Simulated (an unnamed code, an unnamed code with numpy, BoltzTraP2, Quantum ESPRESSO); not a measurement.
# Quantum ESPRESSO and the unnamed code on the carriers of CsH (invented, NiAs type), part 4 of 4

Wanted: the same band-edge quantities of CsH (invented, NiAs type) from two programs at one cell.

Quantum ESPRESSO 7.5 and the unnamed code; DFT PBEsol, scalar-relativistic, plane waves, PseudoDojo norm-conserving pseudopotentials.

So far. Step 6 (Deformation potentials, Quantum ESPRESSO): One per cent more volume, by uniform scaling, moves the gap of 2.00 eV by +20 meV. Step 7 (Zone-centre phonons and dielectric response, Quantum …): The principal values of the ε∞ are 3.28, 3.28 and 3.39. Mean Born charge (rows field, columns displacement), before the sum rule: Cs1 1.13, H3 -1.13 e.

## Step 8: Modes, infrared intensities and the static constant, Quantum ESPRESSO

The dynamical matrix is diagonalised with the sum rule, and the modes' dipoles give the ionic part of the static constant.

The input, dynmat.in:

```
&input
   fildyn = 'g.dyn'
   asr = 'simple'
   fileig = 'dynmat.eig'
   lperm = .true.
/
```

Command:

```bash
dynmat.x -in dynmat.in > dynmat.out
```

Numbers of over 12 decimals in the logs are rounded to 6 here.

Log:

```text
[banner, memory and clock lines left out]
Program DYNMAT v.7.5

     Reading Dynamical Matrix from file g.dyn
     ...Force constants read
     ...epsilon and Z* read
     A direction for q was not specified:TO-LO splitting will be absent

     Polarizability (A^3 units)
     multiply by 0.564089 for Clausius-Mossotti correction
        22.104047   -0.000000   -0.000000
        -0.000000   22.104047   -0.000000
         0.000000    0.000000   23.205145

     IR activities are in (D/A)^2/amu units

# mode   [cm-1]    [THz]      IR
    1      0.00    0.0000    0.0000
    2      0.00    0.0000    0.0000
    3      0.00    0.0000    0.0000
    4     27.81    0.8336    0.0000
    5     27.81    0.8336    0.0000
    6     81.26    2.4362    0.0000
    7    378.85   11.3578   57.3315
    8    378.85   11.3578   57.3315
    9    423.57   12.6982   62.1354
   10    475.32   14.2498    0.0000
   11    475.32   14.2498    0.0000
   12    716.44   21.4784    0.0000

Electronic dielectric permittivity tensor (relative, adimensional)
         3.280439   -0.000000   -0.000000
        -0.000000    3.280439   -0.000000
         0.000000    0.000000    3.394038

 ... with zone-center polar mode contributions
        10.274637   -0.000000   -0.000000
        -0.000000   10.274637    0.000000
        -0.000000    0.000000    9.458399

2 [cm-1]
 ( -0.000797   0.000000     0.005303   0.000000     0.000000   0.000000   )
 ( -0.000797   0.000000     0.005303   0.000000     0.000000   0.000000   )
 (  0.105108   0.000000    -0.699231   0.000000    -0.000000   0.000000   )
 (  0.105108   0.000000    -0.699231   0.000000    -0.000000   0.000000   )
     freq (    8) =      11.357785 [THz] =     378.854922 [cm-1]
 (  0.005303   0.000000     0.000797   0.000000     0.000000   0.000000   )
 (  0.005303   0.000000     0.000797   0.000000     0.000000   0.000000   )
 ( -0.699231   0.000000    -0.105108   0.000000    -0.000000   0.000000   )
 ( -0.699231   0.000000    -0.105108   0.000000    -0.000000   0.000000   )
     freq (    9) =      12.698221 [THz] =     423.567067 [cm-1]
 ( -0.000000   0.000000     0.000000  -0.000000    -0.005363   0.000000   )
 ( -0.000000   0.000000     0.000000  -0.000000    -0.005363   0.000000   )
 (  0.000000   0.000000    -0.000000   0.000000     0.707086  -0.000000   )
 (  0.000000  -0.000000    -0.000000   0.000000     0.707086   0.000000   )
     freq (   10) =      14.249784 [THz] =     475.321640 [cm-1]
 (  0.000000   0.000000     0.000000   0.000000     0.000000   0.000000   )
 (  0.000000   0.000000    -0.000000   0.000000    -0.000000   0.000000   )
 ( -0.704031   0.000000    -0.065878   0.000000     0.000000   0.000000   )
 (  0.704031   0.000000     0.065878   0.000000     0.000000   0.000000   )
     freq (   11) =      14.249784 [THz] =     475.321640 [cm-1]
 ( -0.000000   0.000000     0.000000   0.000000     0.000000   0.000000   )
 ( -0.000000   0.000000     0.000000   0.000000     0.000000   0.000000   )
 (  0.065878   0.000000    -0.704031   0.000000    -0.000000   0.000000   )
 ( -0.065878   0.000000     0.704031   0.000000    -0.000000   0.000000   )
     freq (   12) =      21.478423 [THz] =     716.443069 [cm-1]
 (  0.000000   0.000000    -0.000000   0.000000     0.000000   0.000000   )
 (  0.000000   0.000000    -0.000000   0.000000     0.000000   0.000000   )
 (  0.000000   0.000000    -0.000000   0.000000    -0.707107   0.000000   )
 ( -0.000000   0.000000     0.000000   0.000000     0.707107   0.000000   )
 **************************************************************************
```

Unit eigenvectors of the mass-weighted matrix after the sum rule; no LO-TO term. The modes at Γ (shares of kinetic energy by element, %):

```csv
mode,frequency (cm⁻¹),symmetry,Cs %,H %
1,0.0,E_1u I,99,1
2,0.0,E_1u I,99,1
3,0.0,A_2u I,99,1
4,27.8,E_2u,100,0
5,27.8,E_2u,100,0
6,81.3,B_2u,100,0
7,378.8,E_1u I,1,99
8,378.8,E_1u I,1,99
9,423.6,A_2u I,1,99
10,475.3,E_2g R,0,100
11,475.3,E_2g R,0,100
12,716.4,B_1g,0,100
```

Each mode apart, no LO-TO term. Lines of the infrared spectrum (strongest = 100):

```csv
position (cm⁻¹),lines merged,label,"IR intensity, relative"
28,2,E_2u,0.0
81,1,B_2u,0.0
379,2,E_1u I,100
424,1,A_2u I,54
475,2,E_2g R,0.0
716,1,B_1g,0.0
```

ε₀ (ions relaxed, fixed cell):

```
10.27  0.00  0.00
 0.00 10.27  0.00
 0.00  0.00  9.46
```

The highest mode in this list at Γ, 716.4 cm⁻¹, is mostly motion of H (100 % of the kinetic energy). The infrared spectrum is led by the line at 379 cm⁻¹ (E_1u I), followed by 424 (A_2u I).

## Step 9: Bands over the whole zone, the unnamed code

This step: DFT PBEsol, scalar-relativistic, plane waves, PseudoDojo norm-conserving pseudopotentials (unnamed code).

The input, input.yaml:

```yaml
crystal:
  lattice:
    - [4.2798585404, 0.0, 0.0]
    - [-2.1399292702, 3.7064662206, 0.0]
    - [0.0, 0.0, 7.67845173]
  atoms:
    - { symbol: Cs, position: [0.0, 0.0, 0.0] }
    - { symbol: Cs, position: [0.0, 0.0, 0.5] }
    - { symbol: H, position: [0.3333333333, 0.6666666667, 0.25] }
    - { symbol: H, position: [0.6666666667, 0.3333333333, 0.75] }
kpoints:
  mp_grid: { grid: [6, 6, 4] }
  band_path:
    path:
      - [[0.0, 0.0, 0.0], [0.5, 0.0, 0.0], [0.33333333, 0.33333333, 0.0], [0.0, 0.0, 0.0], [0.0, 0.0, 0.5], [0.5, 0.0, 0.5], [0.33333333, 0.33333333, 0.5], [0.0, 0.0, 0.5]]
      - [[0.5, 0.0, 0.5], [0.5, 0.0, 0.0]]
      - [[0.33333333, 0.33333333, 0.5], [0.33333333, 0.33333333, 0.0]]
    npoints: 8
hamiltonian:
  xc: pbesol
  pseudopotentials: { kind: nc, accuracy: standard }
scf:
  occupations: { method: gaussian, width: 0.01 }
  n_extra_bands: 10
output:
  eigenvalues: true
  boltztrap: { nscf_kmesh: [18, 18, 8] }
basis:
  ecutwfc: 979.61
checkpoint:
  read: start.run
  write: ck
  compress: false
  write_wavefunctions: false
  write_every: 100000
```

Command:

```bash
dft run input.yaml --threads 4 --pin off --max-ram 9216MiB --backend cpu --events-out ev --progress --plain --runs-dir out
```

Log:

```text
Warning: checkpoint.read: basis.xc_grid differs: saved 2, current 1 (points along each axis for each point of the dense box; where the key is left out runs that use forces, runs that use the stress, dielectric runs by a finite field, finite-displacement phonons, runs of phonons.displacement_patterns under a GGA or a meta-GGA, phonons by method: dfpt, dielectric runs by the response, runs on support functions, runs on [...]
[...]
--- Band table (eV; the first three rows and the last of 21) ---
  k-point 0: bands = [... 6 lower, -4.0805, -3.9566, 1.8626, 3.6111, 6.1884, 7.1741, 8.6139, 8.6139, ... 6 higher]
  k-point 1: bands = [... 6 lower, -4.1037, -4.1037, 2.1097, 3.2931, 6.5725, 7.3624, 8.7232, 8.7232, ... 6 higher]
  k-point 2: bands = [... 6 lower, -4.1590, -4.1590, 2.6762, 2.6762, 7.2409, 7.2409, 9.0230, 9.0230, ... 6 higher]
  k-point 20: bands = [... 6 lower, -4.5353, -4.5353, 3.1296, 3.1296, 7.0695, 7.0695, 8.9760, 8.9760, ... 6 higher]
[key lines of the parts left out:]
SCF converged after 3 iterations
Free energy (F): -1303.812724 eV
Fermi energy:    4.752347 eV
```

Elapsed: 15 s, on 4 threads; peak memory 1 GiB.

This step gave:

| Item | Value |
| --- | --- |
| free energy | -1303.8127 eV |
| energy per atom | -325.9532 eV |
| direct gap on the ground-state mesh | 2.000 eV |

Electronic bands along the path, in eV, zero at the Fermi level of the run; v1 is the highest filled band, c1 the lowest empty one:

```csv
point,v2,v1,c1,c2,c3,c4
Γ,-2.89,-1.14,1.44,2.42,3.86,3.86
halfway,-2.17,-1.61,2.27,2.51,2.93,4.01
M,-2.35,-1.00,1.00,2.41,2.84,3.86
halfway,-2.13,-1.23,1.41,2.85,2.86,3.01
K,-1.69,-1.69,2.21,2.21,2.62,4.23
halfway,-1.93,-1.77,2.36,2.80,3.02,3.16
Γ,-2.89,-1.14,1.44,2.42,3.86,3.86
halfway,-2.64,-1.46,1.82,2.61,3.97,3.97
A,-2.08,-2.08,2.49,2.49,4.27,4.27
halfway,-1.80,-1.80,2.35,2.35,3.90,3.90
L,-1.73,-1.73,1.76,1.76,4.28,4.28
halfway,-1.67,-1.67,2.10,2.10,3.96,3.96
H,-1.62,-1.62,2.32,2.32,4.22,4.22
halfway,-1.75,-1.75,2.52,2.52,3.53,3.53
A,-2.08,-2.08,2.49,2.49,4.27,4.27
jump to L,-1.73,-1.73,1.76,1.76,4.28,4.28
halfway,-2.17,-1.23,1.22,2.27,3.32,4.13
M,-2.35,-1.00,1.00,2.41,2.84,3.86
jump to H,-1.62,-1.62,2.32,2.32,4.22,4.22
halfway,-1.66,-1.66,2.26,2.26,3.21,4.20
K,-1.69,-1.69,2.21,2.21,2.62,4.23
```

On this path the gap is direct, 2.00 eV, with the valence top at M and the conduction bottom at M.

## Step 10: Effective masses, the unnamed code

input.yaml, the sections that differ from step 9:

```yaml
kpoints:
  mp_grid: { grid: [6, 6, 4] }
output:
  eigenvalues: true
  eigenstates:
    kpoints:
      - [0.0, -0.5, 0.0]
      - [0.005449285, -0.502724643, 0.0]
      - [0.0, -0.495280781, 0.0]
      - [0.0, -0.5, 0.009776508]
      - [0.003853226, -0.498589621, 0.0]
      - [0.003853226, -0.505263605, 0.0]
      - [0.003853226, -0.501926613, 0.006913035]
      - [0.003853226, -0.501926613, -0.006913035]
      [... 204 more points cut here ...]
# crystal, hamiltonian, scf, basis, checkpoint: as in step 9
```

Log:

```text
[...]
Crystal: 4 atoms, lattice volume = 121.804 Å³
Basis set: ecut = 979.61 eV, 8463 PW (Γ)
Bands: 20, of which v1, the nominal top of the filled ones, is band 10 counted from 1 (9 counted from 0)
Symmetry: 24 space group operations
[...]
k-points: 21 of 144
[...]
--- Band table (eV; the first three rows and the last of 21) ---
  k-point 0: bands = [... 6 lower, -4.0805, -3.9566, 1.8626, 3.6111, 6.1884, 7.1741, 8.6139, 8.6139, ... 6 higher]
  k-point 1: bands = [... 6 lower, -4.1037, -4.1037, 2.1097, 3.2931, 6.5725, 7.3624, 8.7232, 8.7232, ... 6 higher]
  k-point 2: bands = [... 6 lower, -4.1590, -4.1590, 2.6762, 2.6762, 7.2409, 7.2409, 9.0230, 9.0230, ... 6 higher]
  k-point 20: bands = [... 6 lower, -4.5353, -4.5353, 3.1296, 3.1296, 7.0695, 7.0695, 8.9760, 8.9760, ... 6 higher]
[key lines of the parts left out:]
SCF converged after 3 iterations
Free energy (F): -1303.812724 eV
Fermi energy:    4.752347 eV
```

The job ended after 19 s (4 threads; peak memory 1.2 GiB).

Principal masses from central differences at 0.008 and 0.03 1/Å; none where several bands meet, where no mass tensor could be fitted or where the gap at the point is too small for a parabola. Band extrema:

| band | point | k1 | k2 | k3 | valleys in the zone | degeneracy | E - E_VBM (eV) | direct gap there (eV) | m1 (m_e) | m2 (m_e) | m3 (m_e) | DOS mass of one valley (m_e) | conductivity mass (m_e) | non-parabolicity (1/eV) |
| --- | --- | --- | --- | --- | --- | --- | --- | --- | --- | --- | --- | --- | --- | --- |
| conduction | M | 0 | -0.5 | 0 | 3 | 1 | 2 | 2 | 0.374 | 0.517 | 0.662 | 0.504 | 0.49 | - |
| conduction | Γ | 0 | 0 | 0 | 1 | 1 | 2.436 | 2.577 | 0.354 | 0.437 | 0.437 | 0.407 | 0.405 | - |
| valence | M | 0 | -0.5 | 0 | 3 | 1 | 0 | 2 | 0.482 | 0.62 | 0.886 | 0.642 | 0.623 | - |
| valence | Γ | 0 | 0 | 0 | 1 | 1 | -0.1414 | 2.577 | 0.427 | 0.879 | 0.879 | 0.691 | 0.65 | - |

Cartesian directions of the cell. Directional masses, by row:

```
      band  point  branch from the edge  offset from the edge (eV)  m along 100 (m_e)  m along 010 (m_e)  m along 001 (m_e)  m along 110 (m_e)  m along 101 (m_e)  m along 011 (m_e)  m along 111 (m_e)
conduction      M                     1                          0              0.517              0.374              0.662              0.434               0.58              0.478               0.49
conduction      Γ                     1                          0              0.437              0.436              0.354              0.437              0.391              0.391              0.405
   valence      M                     1                          0               0.88              0.481               0.62              0.626              0.729              0.541              0.625
   valence      Γ                     1                          0              0.879              0.878              0.427              0.879              0.574              0.574              0.651
```

The refined gap is 2.000 eV, within a few meV of the value on the ground-state mesh. Spin–orbit coupling is left out, and with these heavy atoms it can move the edges and change the masses.

## Step 11: Transport from the interpolated bands, the unnamed code

This step: DFT PBEsol, scalar-relativistic, plane waves, PseudoDojo norm-conserving pseudopotentials (unnamed code with numpy post-processing).

Mean of the diagonal. Seebeck coefficient against n-type doping:

```
n-type doping (cm^-3)  300 K (μV/K)  600 K (μV/K)  900 K (μV/K)
               1.0e17          -701          -790          -845
               1.0e18          -503          -592          -647
               3.0e18          -409          -497          -552
               1.0e19          -307          -394          -449
               3.0e19          -218          -302          -355
               1.0e20          -129          -204          -256
               3.0e20         -68.6          -126          -172
               1.0e21         -34.9         -69.4          -101
```

Mean of the diagonal. The Seebeck coefficient by p-type doping:

| p-type doping (cm^-3) | 300 K (μV/K) | 600 K (μV/K) | 900 K (μV/K) |
| --- | --- | --- | --- |
| 1.0e17 | 736 | 833 | 895 |
| 1.0e18 | 537 | 635 | 697 |
| 3.0e18 | 443 | 540 | 602 |
| 1.0e19 | 341 | 437 | 499 |
| 3.0e19 | 250 | 344 | 405 |
| 1.0e20 | 158 | 246 | 305 |
| 3.0e20 | 92.2 | 165 | 218 |
| 1.0e21 | 50.4 | 97.8 | 136 |

Settings: bands on 18×18×8 points, 1205 star functions (5 a point), sums on 105×105×50; no shift of the gap.

The thermal density-of-states mass of electrons, 1.1 mₑ, agrees with 1.0 mₑ from the curvature and the valley count.

## Step 12: Deformation potentials, the unnamed code

Numbers from this step:

| Quantity | Value |
| --- | --- |
| conduction volume potential | 1.728 eV, from the deepest semicore band |
| valence volume potential | -0.259 eV, from the deepest semicore band |
| longitudinal constants | 17.8, 17.8, 33.3 GPa, along x, y and z of the run's Cartesian frame, ions relaxed |
| effective acoustic potentials | 1.75, 0.32 eV, electrons and holes, as the scattering model takes them: the volume part, with a shear part where a uniaxial potential or b and d were obtained; below cubic symmetry the r.m.s. over the strain directions that were run, each counted once |
| volume deformation potential of the gap | 1.987 eV, dE_gap/dlnV |
| pressure coefficient of the gap | -195.8 meV/GPa |

Central differences at +-0.005; hydro per unit volume strain; mean over a degenerate set; potential at the nuclei: smooth potential under a Gaussian of 0.2 Å, mean over atoms; neither reference gives absolute potentials. Deformation, by row:

```csv
strain,band,point,kx (Å⁻¹),ky (Å⁻¹),kz (Å⁻¹),"dE/d(strain), from the electrostatic potential at the nuclei (eV)",the same from the deepest semicore band (eV),lowest branch less the mean (eV),highest branch less the mean (eV)
hydro,conduction,M,-0.734,0.424,0,1.825,1.728,-,-
hydro,conduction,Γ,0,0,0,-0.228,-0.325,-,-
hydro,valence,M,-0.734,0.424,0,-0.161,-0.259,-,-
xx,conduction,M,-0.734,0.424,0,1.725,1.738,-,-
xx,conduction,M,0,-0.848,0,1.497,1.509,-,-
xx,conduction,Γ,0,0,0,1.082,1.095,-,-
xx,valence,M,-0.734,0.424,0,-0.525,-0.513,-,-
xx,valence,M,0,-0.848,0,0.121,0.133,-,-
zz,conduction,M,-0.734,0.424,0,2.139,1.836,-,-
zz,conduction,Γ,0,0,0,-2.862,-3.165,-,-
zz,valence,M,-0.734,0.424,0,0.131,-0.171,-,-
```

One per cent more volume, by uniform scaling, moves the gap of 2.00 eV by +20 meV.

## Step 13: Zone-centre phonons and dielectric response, the unnamed code

The force constants come from the linear response of the density to a displacement.

This step: DFT PBEsol, scalar-relativistic, plane waves, PseudoDojo norm-conserving pseudopotentials (unnamed code).

input.yaml, the sections that differ from step 10:

```yaml
scf:
  occupations: { method: fixed }
output:
  eigenvalues: true
phonons:
  method: dfpt
  dielectric: true
  rigid_motions: translations
# crystal, kpoints, hamiltonian, basis: as in step 10
# checkpoint: removed
```

Log:

```text
[...]
Crystal: 4 atoms, lattice volume = 121.804 Å³
Basis set: ecut = 979.61 eV, 8463 PW (Γ), exchange–correlation on 90×90×160 points (8 copies of the dense FFT grid, shifted against one another)
Bands: 14, of which v1, the nominal top of the filled ones, is band 10 counted from 1 (9 counted from 0)
Symmetry: 24 space group operations
k-points: 47 of 144 (irreducible under 2 space group operations, time reversal used)
[...]
optical modes at Γ + LO–TO along q̂ = [1.0000, 0.0000, 0.0000]:
      ω (cm⁻¹)  modes    IR ((D/Å)²/amu)
[...]
optical modes at Γ + LO–TO along q̂ = [0.0000, 1.0000, 0.0000]:
      ω (cm⁻¹)  modes    IR ((D/Å)²/amu)
[...]
optical modes at Γ + LO–TO along q̂ = [0.0000, 0.0000, 1.0000]:
      ω (cm⁻¹)  modes    IR ((D/Å)²/amu)
[...]
377.64      2           114.0814
        474.46      2             0.0000
        706.95      1            62.0906
        716.44      1             0.0000
[key lines of the parts left out:]
SCF converged after 10 iterations
Free energy (F): -1303.812724 eV
Fermi energy:    3.752471 eV
```

Elapsed: 54 s, on 4 threads; peak memory 1.8 GiB; 3.5 min of CPU time.

Numbers from this step:

| Quantity | Value |
| --- | --- |
| VBM k | 0, -0.5, 0 |
| CBM k | -0.5, 0, 0 |
| point group | 6/mmm |

ε∞:

```
3.27 0.00 0.00
0.00 3.27 0.00
0.00 0.00 3.39
```

ε₀ (ions relaxed, fixed cell):

```
10.27  0.00  0.00
 0.00 10.27  0.00
 0.00  0.00  9.45
```

Born charge (rows field, columns displacement) (e), principal values of the symmetric part by kind of site:

| atom | atoms with these values | low | middle | high | mean |
| --- | --- | --- | --- | --- | --- |
| Cs1 | 2 | 1.11 | 1.11 | 1.16 | 1.13 |
| H3 | 2 | -1.16 | -1.11 | -1.11 | -1.13 |

In full for H3:

```
-1.11  0.00  0.00
 0.00 -1.11  0.00
 0.00  0.00 -1.16
```

The ions raise the dielectric constant from 3.31 to 10.00, as means over the axes. At Γ itself the modes leave out the LO-TO term; with it the longitudinal polar modes lie above their transverse partners.

## Step 14: Outcome

```
gap                                     : 2.00 (Quantum ESPRESSO), 2.00 (unnamed code) eV
electron conductivity mass              : 0.492 (Quantum ESPRESSO), 0.49 (unnamed code) mₑ
Seebeck, n-type 1e19 cm⁻³, 300 K        : -307 (Quantum ESPRESSO), -307 (unnamed code) µV/K
Seebeck, p-type 1e19 cm⁻³, 300 K        : 341 (Quantum ESPRESSO), 341 (unnamed code) µV/K
volume deformation potential of the gap : 1.98 (Quantum ESPRESSO), 1.99 (unnamed code) eV
pressure coefficient of the gap         : -195 (Quantum ESPRESSO), -196 (unnamed code) meV/GPa
bulk modulus                            : 10.1 (Quantum ESPRESSO), 10.1 (unnamed code) GPa
ε∞                                      : 3.32 (Quantum ESPRESSO), 3.31 (unnamed code)
static dielectric constant              : 10.0 (Quantum ESPRESSO), 10.00 (unnamed code)
```

In words: The gaps differ by 0 meV. Among the quantities of the table that exceed 0.2 in their units, and the masses, the largest relative difference is in the pressure coefficient of the gap (0.5 %), and the median over these 9 is 0.0 %. Both programs use PseudoDojo norm-conserving potentials at the same cutoff, so what differs comes mostly from numerical settings: meshes, grids and thresholds, strain sizes, and the steps for the masses, which are longer in Quantum ESPRESSO away from Γ. Potentials of a single edge depend on each program's reference level, so only differences of edges are ranked here. The runs shown took, of CPU time, 5.7 min in the unnamed code, on shared hosts. The structure was relaxed in Quantum ESPRESSO beforehand. The strained runs behind the potentials are not shown. Semilocal functionals usually give gaps that are too small, and light masses that are too light along with them. Spin–orbit coupling is left out, which can shift and split bands of the heavier elements. The structure was built on a prototype and is not known to exist; its stability against other structures was not tested.

[Launcher and loader lines and one remark on files are left out of these logs.]

[Logs are printed without paths, hosts, clocks, repeated set-up lines and the standing remarks that a program may print on its own settings, such as how far it seeks lower states.]

[Hosts, paths, dates, database ids (printed as entryN), source tags and the programs' standing remarks are cut or masked in the printed files.]
